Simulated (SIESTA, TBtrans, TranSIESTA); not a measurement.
# Green-function transport: 5 atomic layers of ZnSe(001), Se-terminated, between Ag(100) leads, part 5 of 6

Which level of theory is enough for the transmission of 5 atomic layers of ZnSe(001), Se-terminated, between Ag(100) leads? The current runs along the third cell vector; the first and last atoms are layers of the leads.

SIESTA 5.4.2, TranSIESTA 5.4.2 and TBtrans 5.4.2; PBE, numerical atomic orbitals (DZP), PseudoDojo norm-conserving files converted to PSML; other levels are named step by step (the session's first sound run).

So far, transmission at the Fermi level: step 4 (transmission at zero bias, case PBE, DZP) 0.0664; step 6 (T(E) at 0 V, case energy shift 0.02 Ry) 0.0595; step 8 (T(E) at 0 V, case two zetas on s and p semicore shells) 0.0707; step 10 (T(E) at 0 V, case basis DZ) 0.0949; step 12 (transmission at zero bias, case functional LDA) 0.0818.

## 14. The electrode run with other settings

This step: PBE0 asked for; the program keeps three quarters of PBE exchange and adds no exact exchange, numerical atomic orbitals (DZP), PseudoDojo norm-conserving files converted to PSML; periodic bulk run (SIESTA 5.4.2).

System of this step: principal layer of the lead. The cell holds 8 atoms: 8 Ag. Cell: a = 4.150 Å, b = 4.150 Å, c = 8.300 Å, α = 90.0°, β = 90.0°, γ = 90.0°. The structure's axis is c.

ELEC.fdf

```
SystemLabel ELEC
NumberOfAtoms 8
NumberOfSpecies 3
%block ChemicalSpeciesLabel
  1 47 Ag
  2 34 Se
  3 30 Zn
%endblock ChemicalSpeciesLabel
LatticeConstant 1.0 Ang
%block LatticeVectors
  4.150000 0.000000 0.000000
  0.000000 4.150000 0.000000
  0.000000 0.000000 8.300000
%endblock LatticeVectors
AtomicCoordinatesFormat Ang
%block AtomicCoordinatesAndAtomicSpecies
  0.000000 0.000000 1.037500 1
  2.075000 2.075000 1.037500 1
  2.075000 0.000000 3.112500 1
  0.000000 2.075000 3.112500 1
  0.000000 0.000000 5.187500 1
  2.075000 2.075000 5.187500 1
  2.075000 0.000000 7.262500 1
  0.000000 2.075000 7.262500 1
%endblock AtomicCoordinatesAndAtomicSpecies
XC.Functional GGA
XC.Authors PBE0
PAO.BasisSize DZP
PAO.EnergyShift 0.01 Ry
PAO.SplitNorm 0.15
Mesh.Cutoff 300 Ry
ElectronicTemperature 300 K
Spin non-polarized
MaxSCFIterations 50
SCF.MustConverge true
SCF.DM.Tolerance 0.0001
SCF.H.Tolerance 0.001 eV
SCF.Mixer.Method Pulay
SCF.Mixer.Weight 0.05
SCF.Mixer.History 10
WriteMullikenPop 1
%block kgrid.MonkhorstPack
  6 0 0 0.0
  0 6 0 0.0
  0 0 12 0.0
%endblock kgrid.MonkhorstPack
Diag.ParallelOverK true
TS.HS.Save true
TS.DE.Save true
```

Started as:

```sh
$ OMP_NUM_THREADS=1 mpirun -n 4 siesta ELEC.fdf > dzp.v0.lead.out
```

What it wrote:

```text
[set-up: chosen lines alone; mixer, timer, moment and ruler lines and repeats of a warning are left out throughout]
                           *  WELCOME TO SIESTA  *
reinit: Reading from file ELEC.fdf
reinit: System Label: ELEC
Semicore shell(s) with  8 electrons included in the valence for Ag
Semicore shell(s) with 10 electrons included in the valence for Se
Semicore shell(s) with  8 electrons included in the valence for Zn
%block PAO.Basis                 # Define Basis set
# WARNING: This information might be incomplete!
Ag                    5                    # Species label, number of l-shells
 n=4   0   1                         # n, l, Nzeta
   2.481
   1.000
 n=5   0   2                         # n, l, Nzeta
   6.899      5.057
   1.000      1.000
 n=4   1   1                         # n, l, Nzeta
   2.799
   1.000
 n=5   1   1                         # n, l, Nzeta
   6.899
   1.000
 n=4   2   2                         # n, l, Nzeta
   4.369      2.859
   1.000      1.000
Se                    4                    # Species label, number of l-shells
 n=4   0   2                         # n, l, Nzeta
   4.566      3.195
   1.000      1.000
 n=4   1   2                         # n, l, Nzeta
   5.831      4.139
   1.000      1.000
 n=3   2   1                         # n, l, Nzeta
   2.360
   1.000
 n=4   2   1                         # n, l, Nzeta
   5.831
   1.000
Zn                    5                    # Species label, number of l-shells
 n=3   0   1                         # n, l, Nzeta
   2.063
   1.000
 n=4   0   2                         # n, l, Nzeta
   5.524      3.917
   1.000      1.000
 n=3   1   1                         # n, l, Nzeta
   2.281
   1.000
 n=4   1   1                         # n, l, Nzeta
   5.524
   1.000
 n=3   2   2                         # n, l, Nzeta
   3.525      2.132
   1.000      1.000
%endblock PAO.Basis
siesta: System type = bulk
initatomlists: Number of atoms, orbitals, and projectors:      8   152   144
redata: Spin configuration                          = none
redata: Mesh Cutoff                                 =   300.0000 Ry
redata: Max. number of SCF Iter                     =       50
Total number of electrons:   152.000000
siesta: k-grid: Number of k-points = 240
Attempting to read DM from file... Failed...
InitMesh: MESH = 48 x 48 x 90 = 207360
InitMesh: Mesh cutoff (required, used) =   300.000   324.961 Ry
[...]
iscf     Eharris(eV)        E_KS(eV)     FreeEng(eV)     dDmax    Ef(eV) dHmax(eV)
   scf:    1   -32127.908908   -32422.117709   -32422.135357  3.939738  5.068324 24.804154
   scf:    2   -32488.886957   -32456.349692   -32456.365572  0.607713  4.403591 21.334626
   scf:    3   -32584.189974   -32553.417792   -32553.425029  2.628647  0.934176  0.345115
   scf:    4   -32553.441916   -32553.467423   -32553.475609  0.066121  1.008539  0.388024
   scf:    5   -32553.374303   -32553.426497   -32553.435321  0.065157  0.853307  0.419876
   scf:    6   -32553.504196   -32553.470839   -32553.479367  0.032632  0.855303  0.183049
   scf:    7   -32553.486284   -32553.480397   -32553.488748  0.016108  0.840701  0.028328
   scf:    8   -32553.481442   -32553.481079   -32553.489339  0.007641  0.850507  0.001100
mix: Pulay -- inversion failed, > SVD [rank/size] 4 / 7
   scf:    9   -32553.481082   -32553.481081   -32553.489339  0.000106  0.850275  0.000315
   scf:   10   -32553.481081   -32553.481081   -32553.489339  0.000009  0.850282  0.000352
SCF Convergence by DM+H criterion
max |DM_out - DM_in|         :     0.0000087252
max |H_out - H_in|      (eV) :     0.0003521896
SCF cycle converged after 10 iterations
[...]
siesta: E_KS(eV) =           -32553.4811
[...]
Max    0.000840    constrained
[...]
siesta: Final energy (eV):
siesta:  Band Struct. =   -4224.701717
siesta:       Kinetic =   11191.378783
siesta:       Hartree =    7552.878331
siesta:         Edftu =       0.000000
siesta:       Eso     =       0.000000
siesta:    Ext. field =       0.000000
siesta:         Exch. =   -3529.206687
siesta:         Corr. =    -275.304068
siesta:     Bulk bias =       0.000000
siesta:   Exch.-corr. =   -3804.510755
siesta:  Ion-electron =  -27345.522634
siesta:       Ion-ion =  -20147.704805
siesta:       Ekinion =       0.000000
siesta: D3 dispersion =       0.000000
siesta:         Total =  -32553.481081
siesta:         Fermi =       0.850282
[...]
WARNING: BASIS_ENTHALPY and BASIS_HARRIS_ENTHALPY files are deprecated. They will be removed in future releases.
[...]
Mulliken Atomic Populations:
Atom #   charge [q] valence [e]  Species
     1    -0.000000   19.000000  Ag
     2     0.000000   19.000000  Ag
     3    -0.000000   19.000000  Ag
     4     0.000000   19.000000  Ag
     5    -0.000000   19.000000  Ag
     6     0.000000   19.000000  Ag
     7    -0.000000   19.000000  Ag
     8     0.000000   19.000000  Ag
--------------------
 Total    -0.000000
[...]
Job completed
Job completed
```

It took 20 s on 4 MPI ranks of Arm Neoverse V1, shared host; peak memory 0.82 GiB.

The run finished. A setting was moved off its sound value on purpose, so it serves as a test and not as the result.

The fault put into the input: a hybrid functional that the program lacks (xc = "PBE0").

The program accepts the name PBE0 as a GGA: it keeps three quarters of PBE's exchange and adds no exact exchange, so the exchange is simply too weak. A semilocal functional has to be chosen.

[end of part 5 of 6]

[Logs are printed without paths, hosts, clocks, repeated set-up lines and the standing remarks that a program may print on its own settings, such as how far it seeks lower states.]

[Hosts, paths, dates, database ids (printed as entryN), source tags and the programs' standing remarks are cut or masked in the printed files.]

[The hand estimate by Mott's formula is printed only where it lies within 25 % of the full integral.]
